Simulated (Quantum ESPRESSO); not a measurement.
# Carriers in CsH (invented, h-BN type), part 4 of 6

Aim: where do the bands of CsH (invented, h-BN type) have their extrema, how heavy are electrons and holes, and what Seebeck coefficient follows?

Quantum ESPRESSO 7.5; DFT LDA, scalar-relativistic, plane waves, PseudoDojo stringent norm-conserving pseudopotentials.

So far, gap on the ground-state mesh (eV): step 2 (a first look on a coarse mesh) 2.50; step 3 (relaxing the structure) 2.56. The relaxed cell has a = 5.092, c = 6.077 Å (conventional setting).

### 5. Bands over the whole zone

A mesh of 18×18×10 points at fixed density shows where the extrema lie and feeds the interpolation.

Input file nscf.in:

```
&control
  verbosity = 'high'
   calculation = 'nscf'
   prefix = 'x'
   outdir = './tmp'
   pseudo_dir = './pseudo'
/
&system
  nbnd = 20
   ibrav = 0
   nat = 4
   ntyp = 2
   ecutwfc = 74.0
   occupations = 'fixed'
/
&electrons
  diago_full_acc = .true.
  diago_thr_init = 1.0d-9
   conv_thr = 1.0d-12
   mixing_beta = 0.7
   electron_maxstep = 100
/
ATOMIC_SPECIES
 Cs    132.9055  Cs.upf
 H       1.0080  H.upf
CELL_PARAMETERS angstrom
     5.091746540    0.000000000    0.000000000
    -2.545873270    4.409581853    0.000000000
     0.000000000    0.000000000    6.076500607
ATOMIC_POSITIONS crystal
 Cs     0.333333333   0.666666667   0.250000000
 Cs     0.666666667   0.333333333   0.750000000
 H      0.666666667   0.333333333   0.250000000
 H      0.333333333   0.666666667   0.750000000
K_POINTS automatic
 18 18 10 0 0 0
```

Started as:

```bash
$ OMP_NUM_THREADS=1 mpirun -n 4 pw.x -nk 4 -in nscf.in > nscf.out
```

Output:

```text
[banner, memory and clock lines left out]
Program PWSCF v.7.5

     Atomic positions and unit cell read from directory:
     ./tmp/x.save/

     Message from routine setup:
     using ibrav=0 with symmetry is DISCOURAGED, use correct ibrav instead

     G-vector sticks info

     bravais-lattice index     =            0
     lattice parameter (alat)  =       9.6220  a.u.
     unit-cell volume          =     920.6919 (a.u.)^3
     number of atoms/cell      =            4
     number of atomic types    =            2
     number of electrons       =        20.00
     number of Kohn-Sham states=           20
     kinetic-energy cutoff     =      74.0000  Ry
     charge density cutoff     =     296.0000  Ry
     Exchange-correlation= SLA  PW   NOGX NOGC
                           (   1   4   0   0   0   0   0)

     celldm(1)=   9.622006  celldm(2)=   0.000000  celldm(3)=   0.000000
     celldm(4)=   0.000000  celldm(5)=   0.000000  celldm(6)=   0.000000

     crystal axes: (cart. coord. in units of alat)
               a(1) = (   1.000000   0.000000   0.000000 )
               a(2) = (  -0.500000   0.866025   0.000000 )
               a(3) = (   0.000000   0.000000   1.193402 )

     reciprocal axes: (cart. coord. in units 2 pi/alat)
               b(1) = (  1.000000  0.577350 -0.000000 )
               b(2) = (  0.000000  1.154701  0.000000 )
               b(3) = (  0.000000 -0.000000  0.837941 )

     PseudoPot. # 1 for Cs read from file:
     ./pseudo/Cs.upf
     Pseudo is Norm-conserving + core correction, Zval =  9.0
     Using radial grid of 2328 points,  8 beta functions with:
                l(1) =   0
                l(2) =   0
                l(3) =   1
                l(4) =   1
                l(5) =   2
                l(6) =   2
                l(7) =   3
                l(8) =   3

     PseudoPot. # 2 for H  read from file:
     ./pseudo/H.upf
     Pseudo is Norm-conserving, Zval =  1.0
     Using radial grid of 1180 points,  3 beta functions with:
                l(1) =   0
                l(2) =   0
                l(3) =   1

     atomic species   valence    mass     pseudopotential
     Cs                9.00   132.90550     Cs( 1.00)
     H                 1.00     1.00800     H ( 1.00)

     24 Sym. Ops., with inversion, found (12 have fractional translation)

   Cartesian axes

     site n.     atom                  positions (alat units)
         1        Cs     tau(   1) = (  -0.0000000   0.5773503   0.2983505  )
         2        Cs     tau(   2) = (   0.5000000   0.2886751   0.8950515  )
         3        H      tau(   3) = (   0.5000000   0.2886751   0.2983505  )
         4        H      tau(   4) = (  -0.0000000   0.5773503   0.8950515  )

   Crystallographic axes

     site n.     atom                  positions (cryst. coord.)
         1        Cs     tau(   1) = (  0.3333333  0.6666667  0.2500000  )
         2        Cs     tau(   2) = (  0.6666667  0.3333333  0.7500000  )
         3        H      tau(   3) = (  0.6666667  0.3333333  0.2500000  )
         4        H      tau(   4) = (  0.3333333  0.6666667  0.7500000  )

     number of k points=   222
                       cart. coord. in units 2pi/alat
        k(    1) = (   0.0000000   0.0000000   0.0000000), wk =   0.0006173
        k(    2) = (   0.0000000   0.0000000   0.0837941), wk =   0.0012346
        k(    3) = (   0.0000000   0.0000000   0.1675881), wk =   0.0012346
        k(    4) = (   0.0000000   0.0000000   0.2513822), wk =   0.0012346
        k(    5) = (   0.0000000   0.0000000   0.3351762), wk =   0.0012346
        k(    6) = (   0.0000000   0.0000000  -0.4189703), wk =   0.0006173
        [...]

                       cryst. coord.
        k(    1) = (   0.0000000   0.0000000   0.0000000), wk =   0.0006173
        k(    2) = (   0.0000000   0.0000000   0.1000000), wk =   0.0012346
        k(    3) = (   0.0000000   0.0000000   0.2000000), wk =   0.0012346
        k(    4) = (   0.0000000   0.0000000   0.3000000), wk =   0.0012346
        k(    5) = (   0.0000000   0.0000000   0.4000000), wk =   0.0012346
        k(    6) = (   0.0000000   0.0000000  -0.5000000), wk =   0.0006173
        [...]

     Dense  grid:    79089 G-vectors     FFT dimensions: (  54,  54,  64)

     Dynamical RAM for                 wfc:       3.02 MB

     Dynamical RAM for     wfc (w. buffer):       3.02 MB

     Dynamical RAM for           str. fact:       2.41 MB

     Dynamical RAM for           local pot:       0.00 MB

     Dynamical RAM for          nlocal pot:      11.18 MB

     Dynamical RAM for                qrad:       6.63 MB

     Dynamical RAM for          rho,v,vnew:       7.89 MB

     Dynamical RAM for           G-vectors:       5.13 MB

     Dynamical RAM for          h,s,v(r/c):       0.07 MB

     Dynamical RAM for          <psi|beta>:       0.02 MB

     Dynamical RAM for                 psi:       6.04 MB

     Dynamical RAM for                hpsi:       6.04 MB

     Dynamical RAM for      wfcinit/wfcrot:       6.05 MB

     The potential is recalculated from file :
     ./tmp/x.save/charge-density

     Starting wfcs are   12 randomized atomic wfcs +    8 random wfcs

     Band Structure Calculation
     Davidson diagonalization with overlap

     Computing kpt #:     1  of    56 on this pool

     Computing kpt #:     2  of    56 on this pool

     Computing kpt #:     3  of    56 on this pool

     Computing kpt #:     4  of    56 on this pool

     Computing kpt #:     5  of    56 on this pool

     Computing kpt #:     6  of    56 on this pool

     Computing kpt #:     7  of    56 on this pool

     Computing kpt #:     8  of    56 on this pool

     Computing kpt #:     9  of    56 on this pool

     Computing kpt #:    10  of    56 on this pool

     Computing kpt #:    11  of    56 on this pool

     Computing kpt #:    12  of    56 on this pool

     Computing kpt #:    13  of    56 on this pool

     Computing kpt #:    14  of    56 on this pool

     Computing kpt #:    15  of    56 on this pool

     Computing kpt #:    16  of    56 on this pool

[...]
Computing kpt #:    49  of    56 on this pool

     Computing kpt #:    50  of    56 on this pool

     Computing kpt #:    51  of    56 on this pool

     Computing kpt #:    52  of    56 on this pool

     Computing kpt #:    53  of    56 on this pool

     Computing kpt #:    54  of    56 on this pool

     Computing kpt #:    55  of    56 on this pool

     Computing kpt #:    56  of    56 on this pool

     ethr =  1.00E-09,  avg # of iterations = 67.2

     End of band structure calculation

          k = 0.0000 0.0000 0.0000 (  9877 PWs)   bands (ev):

   -18.5615 -18.3978  -5.7585  -5.3394  -5.3394  -5.0272  -5.0272  -4.7998
     1.0749   1.5981   6.6858   6.9542   6.9542   7.8711   7.8711   7.9208
     7.9208   8.5078   9.6079   9.7863

          k = 0.0000 0.0000 0.0838 (  9937 PWs)   bands (ev):

   -18.5575 -18.4019  -5.7433  -5.3319  -5.3319  -5.0350  -5.0350  -4.8354
     1.1432   1.6375   6.7078   6.8634   6.8634   7.7769   7.7769   8.0622
     8.0622   8.2520   9.6952   9.8297

          k = 0.0000 0.0000 0.1676 (  9907 PWs)   bands (ev):

   -18.5460 -18.4136  -5.6973  -5.3102  -5.3102  -5.0576  -5.0576  -4.9334
     1.3294   1.7437   6.7183   6.7183   6.7596   7.4736   7.4736   7.7566
     8.5058   8.5058   9.1240   9.6515

          k = 0.0000 0.0000 0.2514 (  9902 PWs)   bands (ev):

   -18.5280 -18.4318  -5.6204  -5.2762  -5.2762  -5.0927  -5.0927  -5.0725
     1.5815   1.8782   6.6297   6.6297   6.7922   7.1606   7.1606   7.2690
     8.5852   9.0832   9.0832   9.3341

     [... levels at further points cut ...]
          k = 0.3333 0.5774-0.4190 (  9888 PWs)   bands (ev):

   -18.4645 -18.4645  -5.8216  -5.8216  -5.3546  -5.3546  -4.8779  -4.8779
     2.7503   2.7503   6.0056   6.0056   6.1395   6.1395   8.6979   8.6979
     8.7257   8.7257  10.9511  10.9511

     highest occupied, lowest unoccupied level (ev):     2.7503    5.2980

     XML data file, pseudopotentials, collected wavefunctions
```

Run time: 3.3 min. Hardware: 4 MPI ranks of Arm Neoverse V2, shared host; peak memory 0.09 GiB.

This step gave:

```
gap on the band mesh : 2.548 eV
```

### 6. Bands along a path

The levels are followed along a path through the zone.

A path through the symmetry points, for the eye.

bands.in, as its differences from nscf.in of step 5:

```diff
@@ -2,3 +2,3 @@
   verbosity = 'high'
-   calculation = 'nscf'
+   calculation = 'bands'
    prefix = 'x'
@@ -34,3 +34,12 @@
  H      0.333333333   0.666666667   0.750000000
-K_POINTS automatic
- 18 18 10 0 0 0
+K_POINTS crystal
+ 75
+   0.000000000  0.000000000  0.000000000 1
+   0.062500000  0.000000000  0.000000000 1
+   0.125000000  0.000000000  0.000000000 1
+   0.187500000  0.000000000  0.000000000 1
+   0.250000000  0.000000000  0.000000000 1
+   0.312500000  0.000000000  0.000000000 1
+   0.375000000  0.000000000  0.000000000 1
+   0.437500000  0.000000000  0.000000000 1
+      [... 67 more points cut here ...]
```

Started as:

```bash
$ OMP_NUM_THREADS=1 mpirun -n 4 pw.x -nk 4 -in bands.in > bands.out
```

Output:

```text
[banner, memory and clock lines left out]
Program PWSCF v.7.5

     Atomic positions and unit cell read from directory:
     ./tmp/x.save/

     Message from routine setup:
     using ibrav=0 with symmetry is DISCOURAGED, use correct ibrav instead

     G-vector sticks info

     bravais-lattice index     =            0
     lattice parameter (alat)  =       9.6220  a.u.
     unit-cell volume          =     920.6919 (a.u.)^3
     number of atoms/cell      =            4
     number of atomic types    =            2
     number of electrons       =        20.00
     number of Kohn-Sham states=           20
     kinetic-energy cutoff     =      74.0000  Ry
     charge density cutoff     =     296.0000  Ry
     Exchange-correlation= SLA  PW   NOGX NOGC
                           (   1   4   0   0   0   0   0)

     celldm(1)=   9.622006  celldm(2)=   0.000000  celldm(3)=   0.000000
     celldm(4)=   0.000000  celldm(5)=   0.000000  celldm(6)=   0.000000

     crystal axes: (cart. coord. in units of alat)
               a(1) = (   1.000000   0.000000   0.000000 )
               a(2) = (  -0.500000   0.866025   0.000000 )
               a(3) = (   0.000000   0.000000   1.193402 )

     reciprocal axes: (cart. coord. in units 2 pi/alat)
               b(1) = (  1.000000  0.577350 -0.000000 )
               b(2) = (  0.000000  1.154701  0.000000 )
               b(3) = (  0.000000 -0.000000  0.837941 )

     PseudoPot. # 1 for Cs read from file:
     ./pseudo/Cs.upf
     Pseudo is Norm-conserving + core correction, Zval =  9.0
     Using radial grid of 2328 points,  8 beta functions with:
                l(1) =   0
                l(2) =   0
                l(3) =   1
                l(4) =   1
                l(5) =   2
                l(6) =   2
                l(7) =   3
                l(8) =   3

     PseudoPot. # 2 for H  read from file:
     ./pseudo/H.upf
     Pseudo is Norm-conserving, Zval =  1.0
     Using radial grid of 1180 points,  3 beta functions with:
                l(1) =   0
                l(2) =   0
                l(3) =   1

     atomic species   valence    mass     pseudopotential
     Cs                9.00   132.90550     Cs( 1.00)
     H                 1.00     1.00800     H ( 1.00)

     24 Sym. Ops., with inversion, found (12 have fractional translation)

   Cartesian axes

     site n.     atom                  positions (alat units)
         1        Cs     tau(   1) = (  -0.0000000   0.5773503   0.2983505  )
         2        Cs     tau(   2) = (   0.5000000   0.2886751   0.8950515  )
         3        H      tau(   3) = (   0.5000000   0.2886751   0.2983505  )
         4        H      tau(   4) = (  -0.0000000   0.5773503   0.8950515  )

   Crystallographic axes

     site n.     atom                  positions (cryst. coord.)
         1        Cs     tau(   1) = (  0.3333333  0.6666667  0.2500000  )
         2        Cs     tau(   2) = (  0.6666667  0.3333333  0.7500000  )
         3        H      tau(   3) = (  0.6666667  0.3333333  0.2500000  )
         4        H      tau(   4) = (  0.3333333  0.6666667  0.7500000  )

     number of k points=    75
                       cart. coord. in units 2pi/alat
        k(    1) = (   0.0000000   0.0000000   0.0000000), wk =   0.0266667
        k(    2) = (   0.0625000   0.0360844   0.0000000), wk =   0.0266667
        k(    3) = (   0.1250000   0.0721688   0.0000000), wk =   0.0266667
        k(    4) = (   0.1875000   0.1082532   0.0000000), wk =   0.0266667
        k(    5) = (   0.2500000   0.1443376   0.0000000), wk =   0.0266667
        k(    6) = (   0.3125000   0.1804220   0.0000000), wk =   0.0266667
        [...]

                       cryst. coord.
        k(    1) = (   0.0000000   0.0000000   0.0000000), wk =   0.0266667
        k(    2) = (   0.0625000   0.0000000   0.0000000), wk =   0.0266667
        k(    3) = (   0.1250000   0.0000000   0.0000000), wk =   0.0266667
        k(    4) = (   0.1875000   0.0000000   0.0000000), wk =   0.0266667
        k(    5) = (   0.2500000   0.0000000   0.0000000), wk =   0.0266667
        k(    6) = (   0.3125000   0.0000000   0.0000000), wk =   0.0266667
        [...]

     Dense  grid:    79089 G-vectors     FFT dimensions: (  54,  54,  64)

     Dynamical RAM for                 wfc:       3.02 MB

     Dynamical RAM for     wfc (w. buffer):       3.02 MB

     Dynamical RAM for           str. fact:       2.41 MB

     Dynamical RAM for           local pot:       0.00 MB

     Dynamical RAM for          nlocal pot:      11.18 MB

     Dynamical RAM for                qrad:       6.63 MB

     Dynamical RAM for          rho,v,vnew:       7.89 MB

     Dynamical RAM for           G-vectors:       5.13 MB

     Dynamical RAM for          h,s,v(r/c):       0.07 MB

     Dynamical RAM for          <psi|beta>:       0.02 MB

     Dynamical RAM for                 psi:       6.04 MB

     Dynamical RAM for                hpsi:       6.04 MB

     Dynamical RAM for      wfcinit/wfcrot:       6.05 MB

     The potential is recalculated from file :
     ./tmp/x.save/charge-density

     Starting wfcs are   12 randomized atomic wfcs +    8 random wfcs

     Band Structure Calculation
     Davidson diagonalization with overlap

     Computing kpt #:     1  of    19 on this pool

     Computing kpt #:     2  of    19 on this pool

     Computing kpt #:     3  of    19 on this pool

     Computing kpt #:     4  of    19 on this pool

     Computing kpt #:     5  of    19 on this pool

     Computing kpt #:     6  of    19 on this pool

     Computing kpt #:     7  of    19 on this pool

     Computing kpt #:     8  of    19 on this pool

     Computing kpt #:     9  of    19 on this pool

     Computing kpt #:    10  of    19 on this pool

     Computing kpt #:    11  of    19 on this pool

     Computing kpt #:    12  of    19 on this pool

     Computing kpt #:    13  of    19 on this pool

     Computing kpt #:    14  of    19 on this pool

     Computing kpt #:    15  of    19 on this pool

     Computing kpt #:    16  of    19 on this pool

     Computing kpt #:    17  of    19 on this pool

     Computing kpt #:    18  of    19 on this pool

     Computing kpt #:    19  of    19 on this pool

     ethr =  1.00E-09,  avg # of iterations = 65.3

     End of band structure calculation

          k = 0.0000 0.0000 0.0000 (  9877 PWs)   bands (ev):

   -18.5615 -18.3978  -5.7585  -5.3394  -5.3394  -5.0272  -5.0272  -4.7998
     1.0749   1.5981   6.6858   6.9542   6.9542   7.8711   7.8711   7.9208
     7.9208   8.5078   9.6079   9.7863

          k = 0.0625 0.0361 0.0000 (  9897 PWs)   bands (ev):

   -18.5596 -18.3987  -5.7503  -5.3499  -5.3456  -5.0415  -5.0251  -4.8080
     1.1135   1.6215   6.3057   7.0010   7.4095   7.8172   7.8172   7.8375
     7.9630   8.3882   9.7751   9.8765

          k = 0.1250 0.0722 0.0000 (  9897 PWs)   bands (ev):

   -18.5542 -18.4015  -5.7261  -5.3800  -5.3626  -5.0808  -5.0196  -4.8322
     1.2224   1.6870   5.9058   7.1407   7.6023   7.6694   7.6830   8.0314
     8.0881   8.2745  10.1174  10.1902

          k = 0.1875 0.1083 0.0000 (  9895 PWs)   bands (ev):

   -18.5455 -18.4061  -5.6872  -5.4254  -5.3866  -5.1367  -5.0127  -4.8711
     1.3826   1.7810   5.6038   7.2764   7.3713   7.5181   7.5268   8.2865
     8.2912   8.6842  10.4178  10.4532

     [... levels at further points cut ...]
          k = 0.3333 0.5774 0.0000 (  9933 PWs)   bands (ev):

   -18.4656 -18.4656  -5.6325  -5.4249  -5.4249  -5.2788  -5.2788  -5.0474
     2.1775   2.1775   5.6421   5.9150   7.9350   7.9350   8.2007   8.2007
     8.7078  10.2031  10.9275  10.9275

     XML data file, pseudopotentials, collected wavefunctions
```

Elapsed: 66 s, on 4 MPI ranks; peak memory 0.09 GiB.

Electronic bands along the path, in eV, zero at the Fermi or highest occupied level of the dense run; v1 is the highest filled band, c1 the lowest empty one:

```tsv
point	v2	v1	c1	c2	c3	c4
Γ	-1.68	-1.15	3.94	4.20	4.20	5.12
halfway	-1.18	-0.87	2.66	4.21	4.61	4.71
M	-0.73	-0.67	2.70	3.57	4.28	4.98
halfway	-0.67	-0.61	2.77	3.33	4.66	5.09
K	-0.57	-0.57	2.89	3.17	5.18	5.18
halfway	-1.06	-0.80	2.59	3.90	4.68	4.76
Γ	-1.68	-1.15	3.94	4.20	4.20	5.12
halfway	-1.30	-0.94	3.91	3.91	4.03	4.56
A	-0.78	-0.78	3.97	3.97	3.97	3.97
halfway	-0.42	-0.42	2.71	2.71	4.50	4.50
L	-0.14	-0.14	2.65	2.65	4.67	4.67
halfway	-0.07	-0.07	2.80	2.80	4.10	4.10
H	0.00	0.00	3.25	3.25	3.39	3.39
halfway	-0.33	-0.33	2.65	2.65	4.47	4.47
A	-0.78	-0.78	3.97	3.97	3.97	3.97
jump to L	-0.14	-0.14	2.65	2.65	4.67	4.67
halfway	-0.48	-0.42	2.67	3.10	4.52	5.08
M	-0.73	-0.67	2.70	3.57	4.28	4.98
jump to H	0.00	0.00	3.25	3.25	3.39	3.39
halfway	-0.32	-0.32	3.01	3.27	4.05	4.05
K	-0.57	-0.57	2.89	3.17	5.18	5.18
```

The path shows an indirect gap of 2.59 eV (valence top at H, conduction bottom between Γ and M). The least direct gap is 2.78 eV.

(Continued in part 5 of 6.)

[Launcher and loader lines and one remark on files are left out of these logs.]

[Logs are printed without paths, hosts, clocks, repeated set-up lines and the standing remarks that a program may print on its own settings, such as how far it seeks lower states.]

[Hosts, paths, dates, database ids (printed as entryN), source tags and the programs' standing remarks are cut or masked in the printed files.]
